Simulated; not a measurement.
# Stack of 1T-PtSSe under 1T-ZnBr2, shifted by a third of the diagonal in a perpendicular field, part 2 of 2

What dipole does a perpendicular field induce in the stack of 1T-PtSSe under 1T-ZnBr2, shifted by a third of the diagonal, and does the gap follow? A positive field points along +c.

Plane-wave DFT, PBE-D3(BJ), built-in PAW.

So far. Step 2 (Relaxing the slab): The lattice constant a goes from 3.487 to 3.670 Å.

### 3. Single point, field 0, start network

A sawtooth potential applies the field, turning back in the middle of the vacuum. With the dipole correction the typed value is the field outside the slab. The induced dipole is small, so the SCF threshold is tight.

The cell differs from the one that the last finished run ended in (c 47.049 → 26.578 Å).

input.yaml

```yaml
crystal:
  lattice:
    - [3.6696787749, 0.0, 0.0]
    - [-1.8348393874, 3.1780350428, 0.0]
    - [0.0, 0.0, 26.5777151995]
  atoms:
    - { symbol: Se, position: [0.6666666667, 0.3333333333, 0.3386295599] }
    - { symbol: Pt, position: [0.0, 0.0, 0.3884473273] }
    - { symbol: S, position: [0.3333333333, 0.6666666667, 0.4331963361] }
    - { symbol: Br, position: [0.0, 0.0, 0.5472361432] }
    - { symbol: Zn, position: [0.3333333333, 0.6666666667, 0.6041968463] }
    - { symbol: Br, position: [0.6666666667, 0.3333333333, 0.6613704401] }
kpoints:
  mp_grid: { grid: [18, 18, 1] }
  band_path:
    path: [[0, 0, 0], [0.5, 0, 0], [0.33333333, 0.33333333, 0], [0, 0, 0]]
    npoints: 16
hamiltonian:
  xc: pbe
  dispersion: d3bj
scf:
  occupations: { method: fermi_dirac, width: 0.02585 }
  convergence: { dr2_threshold: 1.0e-10 }
efield:
  axis: 3
  dipole_correction: true
  ramp_position: 0.97
  ramp_width: 0.06
  amplitude: 0
output:
  dos: { projected: true, e_range: [-6, 5] }
  write_potential: true
  write_density: true
  volumetric_format: npy
  elf: true
```

On the command line:

```console
$ dft run input.yaml --threads 4 --pin off --max-ram 8192MiB --backend cpu --events-out ev --progress --plain --runs-dir out
```

Numbers of over 12 decimals in the logs are rounded to 6 here.

The program printed:

```text
[...]
Crystal: 6 atoms, lattice volume = 309.959 Å³
Basis set: ecut = 420 eV, 6029 PW (Γ)
Bands: 40, of which v1, the nominal top of the filled ones, is band 33 counted from 1 (32 counted from 0)
Symmetry: 6 space group operations
[...]
k-points: 37 of 324 (time reversal used)
[...]
SCF iter   1: F=—  HF=-27784.754010 eV  |F-HF|=—  |Δ(HF+E_count)|=         —  Δρ=1.29e-3  dr2=5.55e-3  ethr=1.77e-3  p=-0.041 e·Å  D=-2.39e-2 V/Å  ΔV_dip=0.64 eV  dr2_dipole=1.14e-4  V_vac-E_F(+/−)=5.46/4.83 eV  ⟨swp⟩=12.6  Hψ=8127  notcnv=0  defer=6
efield: sawtooth ramp at fractional position 0.9700 (set: `efield.ramp_position`, or a place that a band, a saddle search or an elastic batch's reference lends), width 0.0600; the density the first Hamiltonian is built on has a dipole p = -0.041 e·Å; the dipole correction subtracts the counter field D = -2.39e-2 V/Å, which shifts the + side's vacuum level by +0.64 eV against the − side's; the planar-averaged density in the ramp window peaks in size at 3.9e-6 e/Å³
[...]
SCF iter   2: F=—  HF=-27784.759999 eV  |F-HF|=—  |Δ(HF+E_count)|=   5.99e-3  Δρ=6.81e-4  dr2=2.15e-3  ethr=8.42e-6  p=-0.038 e·Å  D=-2.21e-2 V/Å  ΔV_dip=0.59 eV  dr2_dipole=1.15e-5  V_vac-E_F(+/−)=5.39/4.81 eV  ⟨swp⟩=2.9  Hψ=3680  notcnv=0  defer=68
[...]
SCF iter  12: F=-27784.760134 eV  HF=-27784.760134 eV  |F-HF|=1.46e-11  |Δ(HF+E_count)|=  1.02e-10  Δρ=6.13e-8  dr2=1.17e-11  ethr=1.00e-12  p=-0.037 e·Å  D=-2.17e-2 V/Å  ΔV_dip=0.58 eV  dr2_dipole=3.52e-13  V_vac-E_F(+/−)=5.33/4.75 eV  ⟨swp⟩=11.9  Hψ=4597  notcnv=0
SCF 1 converged in 12 iterations: F = -27784.760134 eV  dr2 = 1.17e-11
[...]
NSCF: frozen V_eff on 49 k-points
efield: sawtooth ramp at fractional position 0.9700 (kept from the solve that this one continues, or follows in the run), width 0.0600; the density the first Hamiltonian is built on has a dipole p = -0.037 e·Å; the dipole correction subtracts the counter field D = -2.17e-2 V/Å, which shifts the + side's vacuum level by +0.58 eV against the − side's; the planar-averaged density in the ramp window peaks in size at 1.8e-6 e/Å³
WARN: The output density's exchange-correlation potential varies sharply where the density is thin. Do not read a vacuum level from v_tot or v_xc, or from such a field of the output density. On a cell that repeats whose density bears no net charge and no dipole along the vacuum's axis use v_es (v_loc + v_h of the components); under efield.dipole_correction with no amplitude use v_es + v_field, which holds any externa [...]
SCF converged after 12 iterations
Free energy (F): -27784.760134 eV
[...]
Internal energy: -27784.760134 eV  (E = F + TS)
E sigma→0 (E₀):  -27784.760134 eV
Fermi energy:    0.667089 eV
Dipole field:    D = -0.021717 V/Å  (p = -0.037200 e·Å, saw-weighted, corrected)
Work function:   Φ+ = 5.3306 eV   Φ− = 4.7534 eV
Levels:          The Fermi level and band energies are counted from a zero that moves with the ramp; work functions are not
[...]
--- Band table (eV; the first three rows and the last of 37) ---
  k-point 0: bands = [... 29 lower, -0.8433, -0.5546, -0.4055, -0.4055, 2.8228, 2.8228, 3.0015, 4.6248, ... 3 higher]
  k-point 1: bands = [... 29 lower, -0.8388, -0.6261, -0.3946, -0.2634, 2.5975, 2.7685, 3.1318, 4.7102, ... 3 higher]
  k-point 2: bands = [... 29 lower, -0.8449, -0.6292, -0.3824, -0.1074, 2.0993, 2.6369, 3.4225, 4.9285, ... 3 higher]
  k-point 36: bands = [... 29 lower, -1.6468, -1.5500, -1.2367, -0.9823, 1.4482, 1.9266, 3.4112, 6.1258, ... 3 higher]
```

The job ended after 42 s (4 threads of Arm Neoverse N1, shared host; peak memory 0.94 GiB; 2.8 min of CPU time).

The column dr2 measures how far the density is from self-consistency, as an energy; F and HF (Harris–Foulkes) agree once it is small.

Numbers from this step:

| Property | Result |
| --- | --- |
| gap on the k-mesh | 1.373 eV |
| dipole along the normal | -0.03720 e·Å |
| gap along the path | 1.376 eV |
| smallest direct gap along the path | 1.500 eV |
| step between the vacuum levels | 0.5772 eV |
| ionisation energy, upper face | 6.025 eV |
| electron affinity, upper face | 4.649 eV |
| ionisation energy, lower face | 5.448 eV |
| gap, the smaller of path and mesh | 1.373 eV |

Running mean over a fixed 2.5 Å (it still follows the layers) of the planar mean; the ramp of the sawtooth is left out. Table of electron's electrostatic potential energy less the Fermi level by z:

```
z (Å)  electron's electrostatic potential energy less the Fermi level (eV)
  3.5                                                                 4.75
  4.0                                                                 4.75
  4.5                                                                 4.75
  5.0                                                                 4.75
  5.5                                                                 4.74
  6.0                                                                 4.71
  6.5                                                                 4.59
  7.0                                                                 4.05
  7.5                                                                 2.66
  8.0                                                                0.913
  8.5                                                                -1.41
  9.0                                                                -4.62
  9.5                                                                -7.61
 10.0                                                                -9.03
 10.5                                                                -9.43
 11.0                                                                -8.43
 11.5                                                                -5.42
 12.0                                                                -1.93
 12.5                                                                0.592
 13.0                                                                 1.14
 13.5                                                               -0.369
 14.0                                                                -2.35
 14.5                                                                -4.07
 15.0                                                                -5.93
 15.5                                                                -6.19
 16.0                                                                -5.37
 16.5                                                                -5.92
 17.0                                                                -6.19
 17.5                                                                -4.49
 18.0                                                                -2.64
 18.5                                                               -0.541
 19.0                                                                 2.43
 19.5                                                                 4.61
 20.0                                                                 5.18
 20.5                                                                 5.30
 21.0                                                                 5.32
 21.5                                                                 5.33
 22.0                                                                 5.33
 22.5                                                                 5.33
 23.0                                                                 5.33
```

The density of states has structure finer than the step of the table below, so its rows give means over 0.25 eV, whole bins alone (the curve runs from -6 to 2.68 eV). Peaks (eV: height): -5.830: 16.6, -5.720: 13.9, -5.280: 13.8, -4.510: 16.9, -3.460: 12.5, -3.050: 16.6, -2.170: 21.9.

The density of states by energy, zero at the Fermi level of the run, which the smearing sets inside the gap; means over each step:

| energy (eV) | density of states (states/eV a cell) |
| --- | --- |
| -5.75 | 10.2 |
| -5.50 | 4.87 |
| -5.25 | 4.74 |
| -5.00 | 1.63 |
| -4.75 | 4.55 |
| -4.50 | 6.28 |
| -4.25 | 4.66 |
| -4.00 | 4.53 |
| -3.75 | 3.70 |
| -3.50 | 5.41 |
| -3.25 | 4.39 |
| -3.00 | 8.72 |
| -2.75 | 4.41 |
| -2.50 | 4.89 |
| -2.25 | 9.37 |
| -2.00 | 7.40 |
| -1.75 | 5.47 |
| -1.50 | 4.47 |
| -1.25 | 3.37 |
| -1.00 | 2.04 |
| -0.75 | 1.97 |
| -0.50 | 0 |
| -0.25 | 0 |
| 0.00 | 0 |
| 0.25 | 0 |
| 0.50 | 0 |
| 0.75 | 2.43 |
| 1.00 | 2.92 |
| 1.25 | 2.61 |
| 1.50 | 4.61 |
| 1.75 | 2.83 |
| 2.00 | 1.28 |
| 2.25 | 1.02 |
| 2.50 | 1.58 |

Projected DOS per atom over height of the atomic layer and energy from the Fermi level. Layers: Se Pt S Br Zn Br from below.

Ten even steps from '0' (0.00 states/eV) to '9' (3.67 states/eV), each cell a mean:
```
000020
000010
222000
332000
222000
000000
000000
000000
001000
212000
323101
222505
232606
121303
191303
020404
040202
141101
252101
110101
232212
283232
```
Columns: height of the atomic layer (Å) from 9 to 17.6 (not evenly spaced); rows upwards: energy from the Fermi level (eV) from -5.96 to 2.68.

The electronic bands at the labelled points (eV, zero at the Fermi level of the run, which the smearing sets inside the gap):

```
  point  band 30  band 31  band 32  band 33  band 34  band 35  band 36  band 37
      Γ    -1.51    -1.22    -1.07    -1.07     2.16     2.16     2.33     3.96
halfway    -1.63    -1.47    -1.32    -0.94     0.68     1.74     2.91     4.75
      M    -2.77    -2.24    -2.08    -1.79     1.62     1.91     1.91     4.16
halfway    -2.27    -2.14    -2.11    -1.71     1.13     1.50     2.45     4.88
      K    -2.31    -2.22    -1.90    -1.65     0.78     1.26     2.74     5.46
halfway    -2.03    -1.74    -1.52    -0.82     0.96     1.13     3.06     5.35
      Γ    -1.51    -1.22    -1.07    -1.07     2.16     2.16     2.33     3.96
```

Valence density in the ca plane at fractional y = 0.000, with atoms of Pt and Br within 0.2 Å of it. It is the smooth field of the valence electrons, not physical close to the nuclei.

Values in units of 1e0 e/Å³, 6 rows by 16 columns, each cell a mean:
```
0.0 0.0 0.0 0.1 1.4 6.8 0.9 0.0 0.4 0.9 0.7 0.1 0.1 0.0 0.0 0.0
0.0 0.0 0.0 0.1 0.4 0.9 0.3 0.1 0.1 0.5 0.3 0.1 0.2 0.1 0.0 0.0
0.0 0.0 0.0 0.2 0.3 0.2 0.3 0.1 0.0 0.1 0.1 0.2 0.4 0.2 0.0 0.0
0.0 0.0 0.0 0.2 0.3 0.3 0.3 0.1 0.0 0.2 0.2 0.2 0.4 0.2 0.0 0.0
0.0 0.0 0.0 0.1 0.6 2.1 0.4 0.1 0.2 0.8 0.4 0.1 0.1 0.1 0.0 0.0
0.0 0.0 0.0 0.1 1.9 8.8 1.1 0.0 0.4 0.7 0.7 0.1 0.0 0.0 0.0 0.0
```
Columns run along c (16.0 Å, from fractional 0.19 to 0.79 of the cell), rows up along a (3.7 Å). Atoms in or near the plane, at fractional coordinates: Pt at (0.39, 0.00), Br at (0.55, 0.00).

ELF in the ca plane at fractional y = 0.000, with atoms of Pt and Br within 0.2 Å of it. It is the smooth field of the valence electrons, not physical close to the nuclei.

Ten even steps from '0' (0.00) to '9' (0.88), each cell a mean:
```
00000000000000001346776431004995038840000000
00000000000000012334664321002799899720012211
00000000000001344543333443200479997411246653
00000000000024566653224566510134543111378886
00000000000135777763124677630000111111479987
00000000000124677663224677620012221111379987
00000000000012456653223555310267875211367775
00000000000000123333443332101699998521123432
00000000000000001235775321003897369730000000
00000000000000001357777531005993018841000000
```
Columns run along c (16.0 Å, from fractional 0.11 to 0.71 of the cell), rows up along a (3.7 Å). Atoms in or near the plane, at fractional coordinates: Pt at (0.39, 0.00), Br at (0.55, 0.00).

Electrostatic potential energy in the ca plane at fractional y = 0.000, with atoms of Pt and Br within 0.2 Å of it. With pseudopotentials it is smooth inside the atoms' cores, unlike the true potential.

Ten even steps from '0' (-65 eV) to '9' (6 eV), each cell a mean:
```
99999999999999999961001699999950004899999999
99999999999999999985225899999984247999999999
99999999999999999998778999999998889999999999
99999999999999999899999999999999999999999999
99999999999999998889999989999999999988998899
99999999999999998889999999999999999999999999
99999999999999999998889999999999999999999999
99999999999999999987557899999987568999999999
99999999999999999972003799999962015899999999
99999999999999999960000699999940003899999999
```
Columns run along c (16.0 Å, from fractional 0.11 to 0.71 of the cell; values clipped at the 3rd and 97th percentile), rows up along a (3.7 Å). Atoms in or near the plane, at fractional coordinates: Pt at (0.39, 0.00), Br at (0.55, 0.00).

The gap is 1.37 eV, with the valence edge 6.03 eV and the conduction edge 4.65 eV under the upper vacuum level. Spin-orbit coupling, left out in this run, matters for the bands of elements this heavy.

### 4. Atoms held, field 0.1 V/Å

Changes to input.yaml since step 3:

```diff
@@ -26,7 +26,6 @@
   dipole_correction: true
-  ramp_position: 0.97
-  ramp_width: 0.06
-  amplitude: 0
+  ramp_position: 0.9586
+  ramp_width: 0.0828
+  amplitude: 0.1
 output:
-  dos: { projected: true, e_range: [-6, 5] }
   write_potential: true
@@ -34,2 +33 @@
   volumetric_format: npy
-  elf: true
```

The program printed:

```text
[...]
Crystal: 6 atoms, lattice volume = 309.959 Å³
Basis set: ecut = 420 eV, 6029 PW (Γ)
Bands: 40, of which v1, the nominal top of the filled ones, is band 33 counted from 1 (32 counted from 0)
Symmetry: 6 space group operations
[...]
k-points: 37 of 324 (time reversal used)
[...]
k-point 0: bands = [... 29 lower, -0.7905, -0.6054, -0.4735, -0.4735, 2.7529, 2.7529, 3.0543, 4.3999, ... 3 higher]
  k-point 1: bands = [... 29 lower, -0.7870, -0.6854, -0.4625, -0.3223, 2.5279, 2.6986, 3.1846, 4.4734, ... 3 higher]
  k-point 2: bands = [... 29 lower, -0.7944, -0.7016, -0.4501, -0.1625, 2.0296, 2.5670, 3.4760, 4.6688, ... 3 higher]
  k-point 36: bands = [... 29 lower, -1.5908, -1.5221, -1.3075, -1.0473, 1.3761, 1.8586, 3.4596, 6.0672, ... 3 higher]
[key lines of the parts left out:]
SCF converged after 16 iterations
Free energy (F): -27784.759437 eV
Fermi energy:    0.604334 eV
Dipole field:    D = 0.013590 V/Å  (p = 0.023279 e·Å, saw-weighted, corrected)
```

Run time: 47 s. Hardware: 4 threads; peak memory 0.93 GiB.

The dipole is 0.0233 e·Å, 0.0605 e·Å from its value without field, and the gap 1.359 eV.

### 5. Single point, field -0.1 V/Å

Changes to input.yaml since step 4:

```diff
@@ -28,3 +28,3 @@
   ramp_width: 0.0828
-  amplitude: 0.1
+  amplitude: -0.1
 output:
```

The program printed:

```text
[...]
Crystal: 6 atoms, lattice volume = 309.959 Å³
Basis set: ecut = 420 eV, 6029 PW (Γ)
Bands: 40, of which v1, the nominal top of the filled ones, is band 33 counted from 1 (32 counted from 0)
Symmetry: 6 space group operations
[...]
k-points: 37 of 324 (time reversal used)
[...]
k-point 0: bands = [... 29 lower, -0.8951, -0.5029, -0.3375, -0.3375, 2.8924, 2.8924, 2.9456, 4.7228, ... 3 higher]
  k-point 1: bands = [... 29 lower, -0.8902, -0.5648, -0.3266, -0.2040, 2.6664, 2.8380, 3.0761, 4.8795, ... 3 higher]
  k-point 2: bands = [... 29 lower, -0.8956, -0.5564, -0.3145, -0.0519, 2.1685, 2.7064, 3.3663, 5.1523, ... 3 higher]
  k-point 36: bands = [... 29 lower, -1.7050, -1.5755, -1.1650, -0.9176, 1.5197, 1.9942, 3.3616, 6.1727, ... 3 higher]
[key lines of the parts left out:]
SCF converged after 15 iterations
Free energy (F): -27784.766874 eV
Fermi energy:    0.729801 eV
Dipole field:    D = -0.056966 V/Å  (p = -0.097579 e·Å, saw-weighted, corrected)
```

Wall time 46 s (4 threads); peak memory 0.93 GiB; 3 min of CPU time.

The dipole is -0.0976 e·Å, -0.0604 e·Å from its value without field, and the gap 1.386 eV.

### 6. Response, atoms held

This step: plane-wave DFT, PBE-D3(BJ), built-in PAW; response to a field along the normal, atoms held.

The dipoles give the slope, and the difference of two potentials shows where the field is screened.

This step gave:

```yaml
equivalent_conductor_thickness_p_eps_0ae: 9.376 Å
distance_between_the_outer_atoms: 8.578 Å
```

Table of dipole of the cell by applied field:

```
applied field (V/Å)  dipole of the cell (e·Å)
            -0.1000                   -0.0976
             0.0000                   -0.0372
             0.1000                    0.0233
```

Local field over the applied field, running mean. From the potentials at -0.1 and 0.1 V/Å; running mean over 2.8 Å. Local field over applied field against z:

```csv
z (Å),local field over applied field
5,0.993
6,0.950
7,0.769
8,0.458
9,0.161
10,0.0326
11,0.0838
12,0.257
13,0.333
14,0.264
15,0.164
16,0.133
17,0.167
18,0.331
19,0.639
20,0.902
21,0.988
22,0.999
```

Electrons, planar mean, per unit field. Table of induced electron density by z:

| z (Å) | induced electron density (e/Å³ per V/Å) |
| --- | --- |
| 4.5 | 9.2e-6 |
| 5.0 | 2.7e-5 |
| 5.5 | 7.7e-5 |
| 6.0 | 2.1e-4 |
| 6.5 | 5.2e-4 |
| 7.0 | 0.00125 |
| 7.5 | 0.00252 |
| 8.0 | 0.00330 |
| 8.5 | 0.00176 |
| 9.0 | 0.00108 |
| 9.5 | 4.5e-4 |
| 10.0 | -1.5e-4 |
| 10.5 | -2.3e-4 |
| 11.0 | -2.6e-4 |
| 11.5 | -0.00112 |
| 12.0 | -0.00195 |
| 12.5 | -0.00210 |
| 13.0 | 4.9e-5 |
| 13.5 | 0.00227 |
| 14.0 | 0.00186 |
| 14.5 | 8.0e-4 |
| 15.0 | -2.5e-4 |
| 15.5 | -0.00151 |
| 16.0 | -1.5e-4 |
| 16.5 | 0.00130 |
| 17.0 | 6.3e-4 |
| 17.5 | -7.4e-4 |
| 18.0 | -0.00175 |
| 18.5 | -0.00363 |
| 19.0 | -0.00257 |
| 19.5 | -0.00110 |
| 20.0 | -4.0e-4 |
| 20.5 | -1.3e-4 |
| 21.0 | -4.0e-5 |
| 21.5 | -1.2e-5 |
| 22.0 | -3.2e-6 |

The smaller of the gaps on the path and on the k-mesh, counted as 0 under 0.03 eV. Table of gap by applied field:

```csv
applied field (V/Å),gap (eV)
-0.1000,1.39
0.0000,1.37
0.1000,1.36
```

By hand: between -0.1 and 0.1 V/Å the dipole changes by 0.1209 e·Å, a slope of 0.6043 e·Å²/V. A perfect conductor of thickness t has p = ε₀AEt, so t = 180.95 × 0.6043 / 11.662 = 9.38 Å (e/ε₀ = 180.95 V·Å, A in Å²).

The induced dipole is that of a conductor 9.38 Å thick.

### 7. Outcome

| Quantity | Value |
| --- | --- |
| gap without field | 1.37 eV |
| ionisation energy, upper face | 6.03 eV |
| electron affinity, upper face | 4.65 eV |
| step between the vacuum levels | 0.577 eV |
| equivalent conductor thickness, atoms held | 9.38 Å |

The induced dipole equals that of a perfect conductor 9.38 Å thick, while the outer atoms lie 8.58 Å apart; an out-of-plane ε follows only once a thickness t is chosen, by 1 − 1/ε = 9.38 Å / t. The two faces differ: the vacuum level above lies 0.58 eV higher than the one below. The gap goes from 1.37 eV to 1.39 eV at -0.1 V/Å. Semilocal functionals give gaps that are too small, and excitons are not included. Spin-orbit coupling is left out, which matters for the bands of elements this heavy.

[Logs are printed without paths, hosts, clocks, repeated set-up lines and the standing remarks that a program may print on its own settings, such as how far it seeks lower states.]

[Hosts, paths, dates, database ids (printed as entryN), source tags and the programs' standing remarks are cut or masked in the printed files.]

[Maps of the electrostatic potential energy from the program leave out the sawtooth potential of an applied field or a dipole correction, so their vacuum need not be flat; planar profiles and work functions include it.]

[The density of states shown here was stored with 400 of the rows of the run's finer table, so its peaks can read low, often by over a quarter, or be missed, and its means over a window can be off by a tenth or more.]
